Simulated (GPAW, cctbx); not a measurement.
# Reading charge transfer from structure factors

RePd3, I4/mmm (no. 139), a = 4.7024 Å, b = 4.7024 Å, c = 5.4933 Å, α = 90.00°, β = 90.00°, γ = 90.00°.

| atom | mult. | x | y | z |
| --- | --- | --- | --- | --- |
| Re1 | 2 | 0 | 0 | 0 |
| Pd1 | 2 | 0 | 0 | 1/2 |
| Pd2 | 4 | 0 | 1/2 | 3/4 |

The start was made by putting kin elements into a known structure type; the compound need not exist, or be stable, in this form.

Absolute values of the static structure factors of the conventional cell from DFT (PBE, GPAW) against free spherical atoms, in electrons:

```
hkl  d (Å)  free atoms  crystal
101  3.572       53.99    54.46
110  3.325       53.64    54.19
002  2.747       52.67    52.98
200  2.351      343.40   341.45
112  2.118      331.63   329.85
211  1.964       50.67    50.83
202  1.786       49.94    50.17
103  1.706       49.54    49.50
220  1.663      301.26   300.55
301  1.507       48.28    48.66
```

**Question.** Which way does charge move, and which reflections show it best?

Project each element's phase sum on the total phase. |F| rises if density moves to atoms that scatter in phase and falls if it moves to atoms that scatter against it; the rule is for low angles, since changes of shape take over beyond. Where all elements are in phase the terms compete, and the compactness of the donor's and the acceptor's density matters too.

| hkl | Re in phase | Pd in phase | change (e) | (%) |
| --- | --- | --- | --- | --- |
| 101 | +2.0 | -2.0 | +0.47 | +0.9 |
| 110 | +2.0 | -2.0 | +0.55 | +1.0 |
| 002 | +2.0 | -2.0 | +0.32 | +0.6 |
| 200 | +2.0 | +6.0 | -1.95 | -0.6 |
| 112 | +2.0 | +6.0 | -1.77 | -0.5 |
| 211 | +2.0 | -2.0 | +0.16 | +0.3 |
| 202 | +2.0 | -2.0 | +0.23 | +0.5 |
| 103 | +2.0 | -2.0 | -0.04 | -0.1 |

Low-angle reflections that set elements apart and change by more than 0.05 e: 101, 110, 002, 211 and 202 (103 hardly moves and tells little). The signs fit a gain of density on Re and a loss on Pd. The best witness is 110, +1.0 %, where Re enters with +2.0. The real-space density agrees: Voronoi charges Re -0.19, Pd +0.06 e. The shortest bond, Re–Pd, has Δρ = +0.08 e/Å³ at its midpoint.

Run times and hardware (RePd3), on shared hosts:

| program | run | level | atoms | k-mesh | cutoff | hardware | wall time |
| --- | --- | --- | --- | --- | --- | --- | --- |
| GPAW | relaxation | PBE | 4 | 7×7×7 | 570 eV | 4 MPI ranks of Intel Xeon Platinum 8488C (Sapphire Rapids) | 3.8 min |
| GPAW | SCF and density | PBE | 4 | 7×7×7 | 450 eV | 4 MPI ranks of Intel Xeon Platinum 8488C (Sapphire Rapids) | 21 s |
| cctbx | structure factors | – | – | – | – | 1 thread of Intel Xeon Platinum 8488C (Sapphire Rapids) | 0.28 s |

Each time is that of one step. Some steps read the files of earlier runs, which need not all be listed here.

[Outputs are excerpts: Python notices, other lines and further rows are left out; steps that failed or that the build refused (PBEsol, TPSS) are not shown.]

[Logs are printed without paths, hosts, clocks, repeated set-up lines and the standing remarks that a program may print on its own settings, such as how far it seeks lower states.]
